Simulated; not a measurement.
# Quasiparticle gap of SnSe2 (1T monolayer), part 2 of 2

Wanted: the fundamental gap of SnSe2 (1T monolayer) with a many-body correction, and what it costs.

PBEsol, then G0W0 on it, plane waves, PAW. Known limits of the many-body steps: not at the basis limit; coarse mesh for a sheet; no spin-orbit coupling.

So far. Step 2 (The PBEsol band structure): The gap is indirect, with the least direct gap 0.39 eV higher. Step 3 (G0W0 on the 6×6×1 mesh): The gap on the mesh goes from 0.74 eV to 1.72 eV, a correction of +0.98 eV. Between the two edge states, bare exchange in place of the xc potential would open the gap by 5.20 eV, and correlation takes back 4.23 eV.

## 3. G0W0 on the 6×6×1 mesh (continued)

Level of this step: G0W0 on PBEsol, plane waves, PAW; PAW set soft_1.

Limits: finite bands, cutoff and mesh; coarse mesh for a sheet; no spin-orbit coupling. v1 is the top filled band, c1 the lowest empty one. Levels before and after the correction, in eV, zero at the valence-band top of each column:

|  | conduction bottom | valence top |
| --- | --- | --- |
| Kohn-Sham | 0.74 | 0.00 |
| G0W0 | 1.72 | 0.00 |

|  | level | occupation | energy (eV) |
| --- | --- | --- | --- |
| Kohn-Sham | (0 0.167 0) v2 | 2 | -1.079 |
| Kohn-Sham | (0 0.167 0) v1 | 2 | 0.000 |
| Kohn-Sham | (0 0.167 0) c1 | 0 | 2.350 |
| Kohn-Sham | (0 0.167 0) c2 | 0 | 3.869 |
| Kohn-Sham | (0 -0.5 0) v2 | 2 | -0.845 |
| Kohn-Sham | (0 -0.5 0) v1 | 2 | -0.369 |
| Kohn-Sham | (0 -0.5 0) c1 | 0 | 0.739 |
| Kohn-Sham | (0 -0.5 0) c2 | 0 | 4.023 |
| G0W0 | (0 0.167 0) v2 | 2 | -1.190 |
| G0W0 | (0 0.167 0) v1 | 2 | 0.000 |
| G0W0 | (0 0.167 0) c1 | 0 | 3.432 |
| G0W0 | (0 0.167 0) c2 | 0 | 4.891 |
| G0W0 | (0 -0.5 0) v2 | 2 | -0.945 |
| G0W0 | (0 -0.5 0) v1 | 2 | -0.398 |
| G0W0 | (0 -0.5 0) c1 | 0 | 1.715 |
| G0W0 | (0 -0.5 0) c2 | 0 | 5.041 |

How the two edges are built up, in eV (the quasiparticle level is the starting level plus Σx plus Σc less Vxc):

| run | edge | start | Σx | Σc | Vxc | Z | QP |
| --- | --- | --- | --- | --- | --- | --- | --- |
| G0W0 | valence top | -5.93 | -17.59 | 1.49 | -15.67 | 0.72 | -6.36 |
| G0W0 | conduction bottom | -5.19 | -10.72 | -2.73 | -14.00 | 0.75 | -4.64 |

The mesh misses an edge: the PBEsol gap is 0.74 eV on it and 0.72 eV over path and its own mesh together. Taking the shift of +0.98 eV as rigid gives 1.70 eV for the zone.

## 4. What spin-orbit coupling does to the gap

Spin-orbit coupling can split or shift the edges; a non-collinear run measures by how much.

This step: DFT, PBEsol with spin-orbit coupling, plane waves, PAW; PAW set soft_1.

The input, input.yaml:

```yaml
crystal:
  lattice:
    - [3.7734635746, 0.0, 0.0]
    - [-1.8867317873, 3.2679153158, 0.0]
    - [0.0, 0.0, 29.6]
  atoms:
    - { symbol: Sn, position: [0.0, 0.0, 0.5] }
    - { symbol: Se, position: [0.3333333333, 0.6666666667, 0.5537491914] }
    - { symbol: Se, position: [0.6666666667, 0.3333333333, 0.4462508086] }
  periodic: [true, true, false]
kpoints:
  mp_grid: { grid: [6, 6, 1] }
  band_path:
    path:
      - [0.0, 0.0, 0.0]
      - [0.5, 0.0, 0.0]
      - [0.3333333333, 0.3333333333, 0.0]
      - [0.1, 0.0, 0.0]
    npoints: 1
hamiltonian:
  xc: pbesol
  pseudopotentials: { kind: paw_fr, paw: { folder: soft_1 }, xc_functional: pbe }
scf:
  occupations: { method: fermi_dirac, width: 0.02 }
  n_extra_bands: 10
magnetization:
  noncollinear: true
  spin_orbit: true
output:
  eigenvalues: true
```

On the command line:

```
> dft run input.yaml --threads 8 --pin off --max-ram 17510MiB --backend cpu --events-out ev --progress --plain --runs-dir out
```

Numbers of over 12 decimals in the logs are rounded to 6 here.

What it wrote:

```text
[...]
non-collinear run that drives no moment, with spin-orbit: no starting moment large enough to seed its density (crystal.atoms[].spin), no starting occupations that ask for one, no magnetisation constraint and no magnetic field, so the semilocal B_xc is pinned to zero
Crystal: 3 atoms, lattice volume = 365.008 Å³
Basis set: ecut = 420 eV, 7167 PW (Γ)
Bands: 56, of which v1, the nominal top of the filled ones, is band 46 counted from 1 (45 counted from 0)
Symmetry: 12 space group operations + 12 with time reversal
[...]
k-points: 7 of 36
Projection manifold: j_resolved (fully-relativistic pseudo-atomic orbitals)
[...]
SCF iter   1: F=—  HF=-16801.922411 eV  |F-HF|=—  |Δ(HF+E_count)|=         —  Δρ=1.35e-2  dr2=9.24e-1  dr2_m=0.00e0 (ungated)  ethr=2.01e-3  |M|=0.00e0 ∫|m|=0.00e0 μB  |m|>n=0.0e0 m-floor=0.0e0 τ_xc=0.0e0  β_m=0.30  ⟨swp⟩=1.7  Hψ=1587  notcnv=0
[...]
spin=Noncollinear: Resta preconditioning applied to the charge; magnetization (m_x, m_y, m_z) channels mix plain (no charge-response kernel on spin).
SCF iter   2: F=—  HF=-16801.697018 eV  |F-HF|=—  |Δ(HF+E_count)|=   2.25e-1  Δρ=8.03e-3  dr2=2.36e-1  dr2_m=0.00e0 (ungated)  ethr=2.01e-3  |M|=0.00e0 ∫|m|=0.00e0 μB  |m|>n=0.0e0 m-floor=0.0e0 τ_xc=0.0e0  β_m=0.43  ⟨swp⟩=3.4  Hψ=298  notcnv=0  defer=2
[...]
SCF iter   8: F=-16801.640255 eV  HF=-16801.640255 eV  |F-HF|=7.13e-10  |Δ(HF+E_count)|=   4.11e-7  Δρ=2.77e-6  dr2=3.54e-8  dr2_m=0.00e0 (ungated)  ethr=2.17e-10  |M|=0.00e0 ∫|m|=0.00e0 μB  |m|>n=0.0e0 m-floor=0.0e0 τ_xc=0.0e0  ⟨swp⟩=16.4  Hψ=962  notcnv=0
SCF 1 converged in 8 iterations: F = -16801.640255 eV  dr2 = 3.54e-8
[...]
SCF converged after 8 iterations
Magnetization: |M| = 0.0000 μB,  M = (+0.0000, +0.0000, +0.0000) μB
Absolute magnetization: 0.0000 μB (∫|m|)
  site 0: m = (+0.0000, +0.0000, +0.0000) μB, |m| = 0.0000 μB  (R = 1.11 Å)
  site 1: m = (+0.0000, +0.0000, +0.0000) μB, |m| = 0.0000 μB  (R = 1.11 Å)
  site 2: m = (+0.0000, +0.0000, +0.0000) μB, |m| = 0.0000 μB  (R = 1.11 Å)
Free energy (F): -16801.640255 eV
[...]
Internal energy: -16801.640255 eV  (E = F + TS)
E sigma→0 (E₀):  -16801.640255 eV
Fermi energy:    -5.515798 eV
[...]
--- Band table (eV; the first three rows and the last of 7) ---
  k-point 0: bands = [... 42 lower, -6.1270, -6.1270, -5.8410, -5.8410, -4.2096, -4.2096, -2.8712, -2.8712, ... 6 higher]
  k-point 1: bands = [... 42 lower, -6.9575, -6.9575, -5.9174, -5.9174, -3.5743, -3.5743, -2.0910, -2.0910, ... 6 higher]
  k-point 2: bands = [... 42 lower, -6.8032, -6.8032, -6.1444, -6.1444, -4.6338, -4.6338, -1.7942, -1.7942, ... 6 higher]
  k-point 6: bands = [... 42 lower, -6.9403, -6.9403, -6.8698, -6.8698, -4.1165, -4.1165, -0.8382, -0.8382, ... 6 higher]
  ° read free of the cell's end (the report's vacuum.weakly_bound_levels)
```

The job ended after 7.6 s (8 threads of Arm Neoverse V1, shared host; peak memory 1.8 GiB).

This step gave:

```yaml
gap: 0.6699 eV
valence_top_at: Γ
conduction_bottom_at: M
least_direct_gap: 1.099 eV
cell_height: 29.60 Å
thickness_between_outer_atoms: 3.182 Å
ionisation_potential_top_face: 5.841 eV
electron_affinity_top_face: 5.171 eV
```

The gap stands −0.05 eV against PBEsol.

With spin-orbit coupling the PBEsol gap goes from 0.720 eV to 0.670 eV, a change of −0.050 eV, read at the same corners and edge points and on the mesh. Added to the G0W0 gap, 1.696 eV (1.715 eV on the mesh, less 0.019 eV for edges off it), it gives 1.646 eV.

## 5. Summary of results

```json
{
 "PBEsol gap": "0.72 eV, indirect",
 "G0W0 gap on the mesh": "1.72 eV, from k = (0.000, 0.167, 0.000) to k = (0.000, -0.500, 0.000)",
 "G0W0 gap over the zone (rigid shift)": "1.70 eV",
 "with the spin-orbit change": "1.65 eV",
 "GW settings": "6×6×1 mesh, 538 empty bands, screening to 75 eV, PAW set soft_1 files",
 "known limits": "not at the basis limit; coarse mesh for a sheet"
}
```

**Reading.** G0W0 changes the gap by +0.98 eV, from 0.74 eV to 1.72 eV on the mesh: the valence edge shifts by −0.43 eV and the conduction edge by +0.55 eV on the run's own scale; in a sheet such absolute shifts are far from their band limit. Z is 0.72 and 0.75 at the edges, as usual for well-defined quasiparticles. The GW step took 2.4 min, about 65 times the 2.2 s of the PBEsol step. The run is at finite bands, cutoff and mesh; with a second rung (240 bands and 41 eV gave 1.68 eV, 561 bands and 75 eV 1.72 eV), a line in one over the bands estimates the limit at 1.74 eV on this mesh. The mesh in the plane is coarse for a sheet; gap and any exciton binding can still move on denser ones.

[Paths, hosts, dates, memory and timing lines, banners, echoed tables and standing remarks are left out of the program output.]

[Logs are printed without paths, hosts, clocks, repeated set-up lines and the standing remarks that a program may print on its own settings, such as how far it seeks lower states.]

[Runs of the session that timed out or met a known fault of the program may be left out.]

[Cells called generated may have been cut or substituted from an entry of the Crystallography Open Database or the Materials Project.]

[Hosts, paths, dates, database ids (printed as entryN), source tags and the programs' standing remarks are cut or masked in the printed files.]
